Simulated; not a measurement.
# HfN/AlN/NbN: conductance against the thickness of the layer, part 4 of 7

Wanted: T(E), the conductance and its decay constant for HfN/AlN/NbN. The lower electrode is HfN rock salt(111), the upper one NbN rock salt(111); the barrier is AlN wurtzite(0001) (whole bilayers). In the first transport cell, after relaxation, the nearest pair of electrode and barrier is N–Al at 2.53 Å, at a slant, at the lower face and Nb–N at 2.09 Å, along the normal, at the upper one. All share a net of side 3.13 Å, which strains the lower electrode by -2.3 %, the upper one by +0.1 % and the barrier by +0.0 %, against typed lattice constants near PBE's. The first steps treat the bulk electrodes alone.

PBE DFT, plane waves, PAW files (the session's first sound run).

So far. Step 4 (Relaxing the interfaces): The largest force component on a free atom ends at 0.017 eV/Å. At one or more of this run's solves the program warned of density in the dipole ramp over its bound, where dipole, forces and levels can be off.

## Step 5: Transmission over a wide range of energy

This step: PBE DFT, plane waves, PAW files; ballistic transmission by layer matching between semi-infinite leads.

System of this step: HfN/AlN/NbN. The cell holds 38 atoms: 19 N, 7 Hf, 4 Al and 8 Nb. Its edges and angles: a = 3.130 Å, b = 3.130 Å, c = 62.540 Å, α = 90.0°, β = 90.0°, γ = 120.0°. Regions: left electrode, 15 atoms (8 N and 7 Hf); barrier, 8 atoms (4 N and 4 Al); right electrode, 15 atoms (8 Nb and 7 N). Vacuum lies along c.

The relaxed core is set between ideal electrode layers (this cell holds 8 atomic planes between the electrodes; where that differs from the relaxed slab, whole periods were copied in or cut out without a new relaxation), which the solver continues as semi-infinite leads. A wide energy window on a coarse mesh (12×12) shows where the Fermi level lies against the barrier's bands; the projected density of states shows how far the metals' states reach in.

Input file input.yaml:

```yaml
crystal:
  lattice:
    - [3.13, 0.0, 0.0]
    - [-1.565, 2.7106595138, 0.0]
    - [0.0, 0.0, 62.5395754701]
  atoms:
    - { symbol: "N", position: [0.66666667, 0.33333333, 0.1119291256] }
    - { symbol: Hf, position: [0.0, 0.0, 0.1334383197] }
    - { symbol: "N", position: [0.33333333, 0.66666667, 0.1549475137] }
    - { symbol: Hf, position: [0.66666667, 0.33333333, 0.1764567078] }
    - { symbol: "N", position: [0.0, 0.0, 0.1979659018] }
    - { symbol: Hf, position: [0.33333333, 0.66666667, 0.2194750958] }
    - { symbol: "N", position: [0.66666667, 0.33333333, 0.2409842899] }
    - { symbol: Hf, position: [0.0, 0.0, 0.2624934839] }
    - { symbol: "N", position: [0.33333333, 0.66666667, 0.2840026779] }
    - { symbol: Hf, position: [0.66666667, 0.33333333, 0.305511872] }
    - { symbol: "N", position: [0.0, 0.0, 0.327021066] }
    - { symbol: Hf, position: [0.33333333, 0.66666667, 0.3485302601] }
    - { symbol: "N", position: [0.66666667, 0.33333333, 0.3700394541] }
    - { symbol: Hf, position: [0.0, 0.0, 0.3915486481] }
    - { symbol: "N", position: [0.33333333, 0.66666667, 0.410373971] }
    - { symbol: "N", position: [0.66666667, 0.33333333, 0.4488608041] }
    - { symbol: Al, position: [0.0, 0.0, 0.4386924502] }
    - { symbol: "N", position: [0.0, 0.0, 0.4891389032] }
    - { symbol: Al, position: [0.66666667, 0.33333333, 0.4791255471] }
    - { symbol: "N", position: [0.66666667, 0.33333333, 0.5293962719] }
    - { symbol: Al, position: [0.0, 0.0, 0.5194081622] }
    - { symbol: "N", position: [0.0, 0.0, 0.5691407064] }
    - { symbol: Al, position: [0.66666667, 0.33333333, 0.5597315894] }
    - { symbol: Nb, position: [0.0, 0.0, 0.6025090486] }
    - { symbol: "N", position: [0.33333333, 0.66666667, 0.6232390929] }
    - { symbol: Nb, position: [0.66666667, 0.33333333, 0.6436107684] }
    - { symbol: "N", position: [0.0, 0.0, 0.6639824439] }
    - { symbol: Nb, position: [0.33333333, 0.66666667, 0.6843541194] }
    - { symbol: "N", position: [0.66666667, 0.33333333, 0.7047257949] }
    - { symbol: Nb, position: [0.0, 0.0, 0.7250974704] }
    - { symbol: "N", position: [0.33333333, 0.66666667, 0.7454691459] }
    - { symbol: Nb, position: [0.66666667, 0.33333333, 0.7658408214] }
    - { symbol: "N", position: [0.0, 0.0, 0.7862124969] }
    - { symbol: Nb, position: [0.33333333, 0.66666667, 0.8065841724] }
    - { symbol: "N", position: [0.66666667, 0.33333333, 0.8269558479] }
    - { symbol: Nb, position: [0.0, 0.0, 0.8473275234] }
    - { symbol: "N", position: [0.33333333, 0.66666667, 0.8676991989] }
    - { symbol: Nb, position: [0.66666667, 0.33333333, 0.8880708744] }
kpoints:
  mp_grid: { grid: [12, 12, 1] }
scf:
  occupations: { method: fermi_dirac, width: 0.1 }
  max_iter: 150
hamiltonian:
  xc: pbe
output:
  transmission:
    kmesh: [12, 12]
    e_range: [-4, 2]
    de: 0.1
    leads: [[6, 8], [30, 32]]
  dos: { projected: true, e_range: [-6, 5], de: 0.05 }
  write_potential: true
  write_density: true
  volumetric_format: npy
  elf: true
```

Launch:

```
dft run input.yaml --threads 4 --pin off --max-ram 12288MiB --backend cpu --events-out ev --progress --plain --runs-dir out
```

Numbers of over 12 decimals in the logs are rounded to 6 here.

The log of the run:

```text
[...]
Crystal: 38 atoms, lattice volume = 530.609 Å³
Basis set: ecut = 420 eV, 10289 PW (Γ)
Bands: 236, of which v1, the nominal top of the filled ones, is band 197 counted from 1 (196 counted from 0)
Symmetry: 6 space group operations
[...]
k-points: 19 of 144 (time reversal used)
[...]
SCF iter   1: F=—  HF=-155961.413894 eV  |F-HF|=—  |Δ(HF+E_count)|=         —  Δρ=3.17e-2  dr2=1.63e3  ethr=1.77e-3  ⟨swp⟩=8.2  Hψ=20766  notcnv=0  defer=11
[...]
SCF iter  15: F=-155957.409826 eV  HF=-155957.409826 eV  |F-HF|=6.90e-9  |Δ(HF+E_count)|=   6.14e-9  Δρ=7.01e-7  dr2=7.38e-9  ethr=2.54e-11  ⟨swp⟩=13.5  Hψ=15516  notcnv=0
SCF 1 converged in 15 iterations: F = -155957.409826 eV  dr2 = 7.38e-9
[...]
transmission: 109 of 1083 steps passed
transmission: 219 of 1083 steps passed
[...]
transmission: 1083 of 1083 steps passed
WARN: The output density's exchange-correlation potential varies sharply where the density is thin. Do not read a vacuum level from v_tot or v_xc, or from such a field of the output density. On a cell that repeats whose density bears no net charge and no dipole along the vacuum's axis use v_es (v_loc + v_h of the components); under efield.dipole_correction with no amplitude use v_es + v_field, which holds any externa [...]
SCF converged after 15 iterations
Free energy (F): -155957.409826 eV
[...]
Internal energy: -155956.932027 eV  (E = F + TS)
E sigma→0 (E₀):  -155957.170927 eV
Entropy (-TS):   -0.477798 eV (-12.574 meV/atom)
Fermi energy:    13.740944 eV
[...]
--- Band table (eV; the first three rows and the last of 19) ---
  k-point 0: bands = [... 193 lower, 13.0291, 13.2474, 13.2922, 13.2922, 13.4831, 13.5299, 13.5299, 13.7074, ... 35 higher]
  k-point 1: bands = [... 193 lower, 13.0687, 13.1604, 13.3147, 13.4266, 13.4362, 13.5315, 13.5900, 13.7219, ... 35 higher]
  k-point 2: bands = [... 193 lower, 13.0200, 13.3145, 13.3747, 13.3783, 13.5279, 13.6154, 13.7721, 13.8282, ... 35 higher]
  k-point 18: bands = [... 193 lower, 13.5352, 13.8941, 14.1941, 14.2142, 14.3172, 14.6689, 14.6919, 14.6970, ... 35 higher]
--- Transmission ---
  basis      : 73 plane waves across, 57 finite elements along
  points     : 19, standing for a mesh of 12 x 12
  energies   : 61 from -4.000000 to 2.000000 eV about the Fermi level, 0.100000 eV apart; the leads are filled to 0.000000 eV, and channels, transmission and decay are at 0.000000 eV
  crystal 0  : Hf1N1, at the sites [6, 8], period 2.6904 Å, over 18.83 Å; its Hamiltonian steps by up to 79.4 meV: too much for a lead, lay more layers or, if its atoms are ordered, name the step of that order
    offset         : up to 0.0000 Å between an atom of the period and one for which it stands
    channels       : 1.291667e0 a spin
    conductance    : none, the energies end too early or step too widely for 300 K: set another output.transmission.e_range or a lower de, or, where they end at an eighth of basis.ecutwfc, a higher one
    slowest decay  : 0.3695 /Å at (0.3333, 0.3333)
  crystal 1  : Nb1N1, at the sites [30, 32], period 2.5481 Å, over 17.84 Å; its Hamiltonian steps by up to 17.6 meV
[...]
channels       : 1.763889e0 a spin
[...]
slowest decay  : 0.0344 /Å at (0.3333, 0.3333)
  junction   : crystal 0 to crystal 1, 16.26 to 45.22 Å
    transmission   : 1.344134e-4 a spin
[...]
```

Elapsed: 4.4 min, on 4 threads of Arm Neoverse V1, shared host; peak memory 4.3 GiB; 17 min of CPU time.

In the SCF lines HF is the Harris–Foulkes energy and dr2 the Hartree energy of the density residual, in eV; the loop may stop once dr2 is under the threshold and the program's other checks hold. Hψ counts applications of the Hamiltonian.

This step gave:

```
free energy                                         : -155957.4098 eV
Fermi energy                                        : 13.74 eV
level to which the leads are filled                 : 0 eV from the Fermi level
transmission at the Fermi level (a spin, zone mean) : 1.34e-4
channels of the lower lead                          : 1.292
channels of the upper lead                          : 1.764
potential step in the lower lead                    : 79.4 meV
potential step in the upper lead                    : 17.6 meV
```

One spin. Transmission, zone mean against energy, zero at the Fermi level:

| energy (eV) | transmission, zone mean |
| --- | --- |
| -4.00 | 0.00183 |
| -3.80 | 0.00146 |
| -3.60 | 0.0108 |
| -3.50 | 0.0515 |
| -3.40 | 0.0179 |
| -3.20 | 0.0129 |
| -3.00 | 0.0207 |
| -2.80 | 0.0430 |
| -2.60 | 0.0155 |
| -2.30 | 0.0268 |
| -2.10 | 0.00332 |
| -1.90 | 6.4e-4 |
| -1.70 | 3.0e-4 |
| -1.50 | 4.2e-4 |
| -1.30 | 3.1e-4 |
| -1.10 | 1.9e-4 |
| -0.90 | 2.3e-4 |
| -0.70 | 1.2e-4 |
| -0.50 | 1.1e-4 |
| -0.30 | 1.6e-4 |
| -0.10 | 1.0e-4 |
| 0.00 | 1.3e-4 |
| 0.10 | 1.6e-4 |
| 0.30 | 7.7e-5 |
| 0.60 | 4.3e-5 |
| 0.80 | 3.9e-5 |
| 1.00 | 4.7e-5 |
| 1.20 | 6.9e-5 |
| 1.40 | 8.0e-5 |
| 1.60 | 7.8e-5 |
| 1.80 | 1.3e-4 |
| 2.00 | 1.9e-4 |

One spin. Open channels, zone mean against energy, zero at the Fermi level:

| energy (eV) | lower lead | upper lead |
| --- | --- | --- |
| -4.00 | 0.812 | 0.208 |
| -3.80 | 0.417 | 0.208 |
| -3.70 | 0.438 | 0.25 |
| -3.50 | 0.25 | 0.333 |
| -3.40 | 0.167 | 0.333 |
| -3.20 | 0.167 | 0.396 |
| -3.00 | 0.118 | 0.396 |
| -2.90 | 0.118 | 0.438 |
| -2.70 | 0.271 | 0.646 |
| -2.50 | 0.271 | 0.729 |
| -2.40 | 0.312 | 0.729 |
| -2.20 | 0.396 | 0.938 |
| -2.10 | 0.396 | 0.938 |
| -1.90 | 0.438 | 0.958 |
| -1.70 | 0.521 | 1.25 |
| -1.60 | 0.646 | 1.21 |
| -1.40 | 0.729 | 1.33 |
| -1.20 | 0.729 | 1.33 |
| -1.10 | 0.729 | 1.33 |
| -0.90 | 0.819 | 1.54 |
| -0.80 | 0.944 | 1.54 |
| -0.60 | 1.03 | 1.67 |
| -0.40 | 1.15 | 1.83 |
| -0.30 | 1.15 | 1.88 |
| -0.10 | 1.25 | 1.97 |
| 0.00 | 1.29 | 1.76 |
| 0.10 | 1.38 | 1.93 |
| 0.20 | 1.33 | 1.93 |
| 0.40 | 1.5 | 2.01 |
| 0.50 | 1.5 | 2.06 |
| 0.70 | 1.46 | 2.18 |
| 0.90 | 1.67 | 2.31 |
| 1.00 | 1.67 | 2.31 |
| 1.20 | 1.71 | 2.60 |
| 1.40 | 1.67 | 2.56 |
| 1.50 | 1.71 | 2.58 |
| 1.70 | 1.62 | 2.65 |
| 1.80 | 1.62 | 2.52 |
| 2.00 | 1.80 | 2.24 |

Transmission over k1 and k2. At 0.0000 eV from the Fermi level.

Values in units of 1e-3, 12 rows by 12 columns:
```
0.0 0.3 0.1 0.0 0.0 0.1 0.3 0.0 1.2 0.1 0.1 1.2
0.2 0.1 0.2 0.1 0.0 0.1 0.2 0.1 0.2 0.1 0.0 0.1
0.1 0.0 0.1 0.1 0.1 0.1 0.1 0.1 0.0 0.1 0.1 0.1
0.2 0.0 0.0 0.1 0.0 0.1 0.0 0.1 0.0 0.0 0.2 1.2
0.0 0.1 0.1 0.1 0.1 0.1 0.1 0.1 0.1 0.1 0.1 0.0
0.0 0.3 0.2 0.1 0.0 0.1 0.4 0.1 0.0 0.1 0.2 0.3
0.0 0.0 0.1 0.1 0.1 0.1 0.1 0.1 0.1 0.1 0.1 0.1
0.2 1.2 0.2 0.0 0.0 0.1 0.0 0.1 0.0 0.1 0.0 0.0
0.1 0.1 0.1 0.1 0.0 0.1 0.1 0.1 0.1 0.1 0.1 0.0
0.2 0.1 0.0 0.1 0.2 0.1 0.2 0.1 0.0 0.1 0.2 0.1
0.0 1.2 0.1 0.1 1.2 0.0 0.3 0.1 0.0 0.0 0.1 0.3
0.0 0.0 0.2 0.1 0.2 0.0 0.0 0.0 0.2 0.1 0.2 0.0
```
Columns: k1 (b1) from -0.5 to 0.417; rows upwards: k2 (b2) from -0.5 to 0.417.

Open channels of the lower lead over k1 and k2. At 0.0000 eV from the Fermi level.

Values, 12 rows by 12 columns:
```
1.00 1.00 1.00 2.00 2.00 1.00 1.00 1.00 1.00 1.00 1.00 1.00
1.00 1.00 1.00 1.00 2.00 1.00 1.00 1.00 1.00 1.00 0.00 1.00
2.00 2.00 1.00 1.00 2.00 2.00 1.00 1.00 2.00 2.00 1.00 1.00
1.00 2.00 2.00 2.00 1.00 1.00 1.00 2.00 2.00 2.00 1.00 1.00
1.00 1.00 1.00 2.00 1.00 2.00 2.00 1.00 2.00 1.00 1.00 1.00
1.00 1.00 1.00 1.00 1.00 2.00 3.00 2.00 1.00 1.00 1.00 1.00
1.00 1.00 1.00 1.00 2.00 1.00 2.00 2.00 1.00 2.00 1.00 1.00
1.00 1.00 1.00 2.00 2.00 2.00 1.00 1.00 1.00 2.00 2.00 2.00
2.00 1.00 1.00 2.00 2.00 1.00 1.00 2.00 2.00 1.00 1.00 2.00
1.00 1.00 0.00 1.00 1.00 1.00 1.00 1.00 2.00 1.00 1.00 1.00
1.00 1.00 1.00 1.00 1.00 1.00 1.00 1.00 2.00 2.00 1.00 1.00
1.00 1.00 1.00 2.00 1.00 1.00 1.00 1.00 1.00 2.00 1.00 1.00
```
Columns: k1 (b1) from -0.5 to 0.417; rows upwards: k2 (b2) from -0.5 to 0.417.

Open channels of the upper lead over k1 and k2. At 0.0000 eV from the Fermi level.

Ten even steps from '0' (0.00) to '9' (5.00):
```
224224222222
242424242202
424666642422
222666662222
244668866442
222668986622
224466886644
222226666622
422424666642
220224242424
222222242242
222422222422
```
Columns: k1 (b1) from -0.5 to 0.417; rows upwards: k2 (b2) from -0.5 to 0.417.

Projected DOS an atom over height of the atomic layer and energy from the Fermi level. Layers: N Hf N Hf N Hf N Hf N Hf N Hf N Hf N Al N Al N Al N Al N Nb N Nb N Nb N Nb N Nb N Nb N Nb N Nb; projections on atoms miss part of the total, and the computed bands can run out at the top of the range; a column is the mean of 3 neighbouring layers, the last of those left over.

Ten even steps from '0' (0.00 states/eV) to '9' (1.65 states/eV), each cell a mean:
```
1434200212222
1324200227455
1213200347475
0312100258597
0212100246467
1312100135355
0212000123244
2212000323234
8111000313236
4101000212126
3111000101113
2000000112123
4000233111111
2000447111011
0000447201010
0000335400000
0110224300000
2221213300000
3243312211211
5454512232323
3798612243334
3696323288968
```
Columns: height of the atomic layer (Å) from 8.35 to 54.9 (not evenly spaced); rows upwards: energy from the Fermi level (eV) from -6 to 3.15.

Valence density in the ca plane at fractional y = 0.000, with atoms of Hf and N and Al and Nb within 0.2 Å of it. It is the smooth field of the valence electrons, not physical close to the nuclei.

Ten steps, logarithmic in the rise over the least value, from '0' (0 e/Å³) to '9' (28 e/Å³), each cell a mean:
```
00124553210000369973100000000002455320000000
01112332111001136642100000110001233210001100
12211111122111111211110001111000111000011100
23321001232222110111110001211000000000012110
12221111222111111111110001111000010000011110
11111221111111123321100001110001222100011100
00113443110000257862100000000001344310000000
00124554210000379984100000000002455420000000
```
Columns run along c (16.0 Å, from fractional 0.30 to 0.55 of the cell), rows up along a (3.1 Å). Atoms in or near the plane, at fractional coordinates: N at (0.33, 0.00), Hf at (0.39, 0.00), Al at (0.44, 0.00), N at (0.49, 0.00), Al at (0.52, 0.00).

Electrostatic potential energy in the ca plane at fractional y = 0.000, with atoms of Hf and N and Al and Nb within 0.2 Å of it. With pseudopotentials it is smooth inside the atoms' cores, unlike the true potential.

Ten even steps from '0' (-29 eV) to '9' (16 eV), each cell a mean:
```
99984004899998510004897577669999400575775799
88888668888898741147998655689999867987556899
86678998766889887789999988999998889999889999
75467887645789998899999999999987789999999999
76568998656789988889999999999987789999999999
87788888877899864468999877799999889998778999
98886226888998620016898556579999623786665799
99982003899998501104887578669999200476886699
```
Columns run along c (16.0 Å, from fractional 0.30 to 0.55 of the cell; values clipped at the 3rd and 97th percentile), rows up along a (3.1 Å). Atoms in or near the plane, at fractional coordinates: N at (0.33, 0.00), Hf at (0.39, 0.00), Al at (0.44, 0.00), N at (0.49, 0.00), Al at (0.52, 0.00).

ELF in the ca plane at fractional y = 0.000, with atoms of Hf and N and Al and Nb within 0.2 Å of it. It is the smooth field of the valence electrons, not physical close to the nuclei.

Ten even steps from '0' (0.02) to '9' (0.84), each cell a mean:
```
22379669732211389994123100011038956993000110
11137997311132147741243213552127999862135421
11212552121146411124663147875214786421488752
12421111242158731258873137886411121101588764
12321221232157621136863137876312443211588763
11114874111144224422453236864125998742377631
11259888521221279972133100231027988983002210
22488238742210399994123000000038824993000000
```
Columns run along c (16.0 Å, from fractional 0.30 to 0.55 of the cell), rows up along a (3.1 Å). Atoms in or near the plane, at fractional coordinates: N at (0.33, 0.00), Hf at (0.39, 0.00), Al at (0.44, 0.00), N at (0.49, 0.00), Al at (0.52, 0.00).

At the Fermi level the transmission is 1.3e-4, as a zone mean for one spin on this coarse mesh. At the Fermi level the layers of this cell's barrier hold from 0.0022 to 0.066 states an eV and atom. In the worse lead the potential repeats within 79 meV, which the program flags as too much for a lead, so G carries that doubt.

(Part 4 of 7 ends here.)

[Logs are printed without paths, hosts, clocks, repeated set-up lines and the standing remarks that a program may print on its own settings, such as how far it seeks lower states.]

[Hosts, paths, dates, database ids (printed as entryN), source tags and the programs' standing remarks are cut or masked in the printed files.]
